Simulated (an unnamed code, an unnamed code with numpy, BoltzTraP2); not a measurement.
# LaAgS2 (invented, alpha-NaFeO2 type): Seebeck coefficient, 300 K against p-type doping, fitted and tested on a withheld row

System: LaAgS2 (invented, alpha-NaFeO2 type), 1 Ag, 1 La and 2 S in the cell, space group R-3m. Cell as run: a = 6.056, b = 6.056, c = 6.056 Å, angles 40.6, 40.6, 40.6°, 4 atoms. From the study “LaAgS2 (invented, alpha-NaFeO2 type): band edges, effective masses and transport”.

Method: DFT LDA, scalar-relativistic, plane waves, PAW (unnamed code). Settings shared by all rows: cutoff 420 eV. At 300 K and 1e18 cm⁻³ the holes give a Lorenz number of 2.23e-8 V²/K², against 1.86e-8 for one parabolic band: non-parabolic or further bands raise it, and so does an edge that the interpolation resolves poorly, so the value is rough. Semilocal functionals usually give gaps that are too small, and light masses that are too light along with them. Spin–orbit coupling is left out, which can shift and split bands of the heavier elements. The structure was built on a prototype and is not known to exist; its stability against other structures was not tested.

Boltzmann transport in rigid bands with a constant relaxation time, without phonon drag. Mean of the diagonal.

Computed values, one withheld:

```csv
p-type doping (cm⁻³),"Seebeck coefficient, 300 K (μV/K)"
1.000e17,860.3
1.000e18,662.0
3.000e18,?
1.000e19,464.8
3.000e19,372.8
1.000e20,277.3
3.000e20,199.4
1.000e21,121.9
```

Q: What Seebeck coefficient, 300 K should the row at p-type doping = 3.000e18 cm⁻³ hold? Fit a suitable law to the other rows.

**Law.** For a non-degenerate semiconductor the Seebeck coefficient moves by (k/e) ln 10 = 198 μV/K for each decade of carriers, a straight line in log10 n. Only rows with |S| over 200 μV/K (a picked bound, near the onset of degeneracy) and past any maximum of |S| are used. In symbols, S = c0 + c1 log10 n, with Seebeck coefficient, 300 K in μV/K.

**Fit.** Least squares on 5 rows: the means are 18.6954 for log10 n and 527.44 for the value; the sums about the means are Sxx = 5.76362 and Sxy = -1124.18. So c1 = Sxy/Sxx = -195.048 and c0 = 527.44 − c1 × 18.6954 = 4173.94.

```csv
p-type doping (cm⁻³),log10 n,computed,fit,computed − fit
1.000e17,17,860.3,858.12,2.18
1.000e18,18,662.0,663.08,-1.08
1.000e19,19,464.8,468.03,-3.23
3.000e19,19.477,372.8,374.99,-2.19
1.000e20,20,277.3,272.98,4.32
```

The slope is -195 μV/K a decade, 98 % of the non-degenerate 198.

**Prediction.** At p-type doping = 3.000e18 cm⁻³, log10 n = 18.477, so the law predicts 570.04 μV/K. The computed value is 567.6 μV/K, 2.44 below the prediction (0.4 % of it). The row lies between fitted rows, so this is an interpolation. The miss is about equal to the rms residual of the fit, 2.82.

Wall times in the study that this comes from, which may hold more runs than are used here (unnamed code, LDA, LaAgS2, 4 atoms, cutoff 420 eV), all on 2 threads of Intel Xeon at 2.60GHz (Ice Lake), shared host:

| run | k-mesh | dense mesh | runs | wall time |
| --- | --- | --- | --- | --- |
| SCF | 6×6×6 | – | 1 | 1.9 s |
| cell relaxation | 9×9×9 | – | 3 | 8.4 to 40 s each |
| SCF | 9×9×9 | – | 1 | 6.6 s |
| SCF, dense-mesh levels and bands, from a saved state | 9×9×9 | 18×18×18 | 1 | 17 s |
| SCF and states at listed k-points, from a saved state | 9×9×9 | – | 3 | 4.7 to 9 s each |

[Launcher and loader lines and one remark on files are left out of these logs.]

[Logs are printed without paths, hosts, clocks, repeated set-up lines and the standing remarks that a program may print on its own settings, such as how far it seeks lower states.]

[Hosts, paths, dates, database ids (printed as entryN), source tags and the programs' standing remarks are cut or masked in the printed files.]
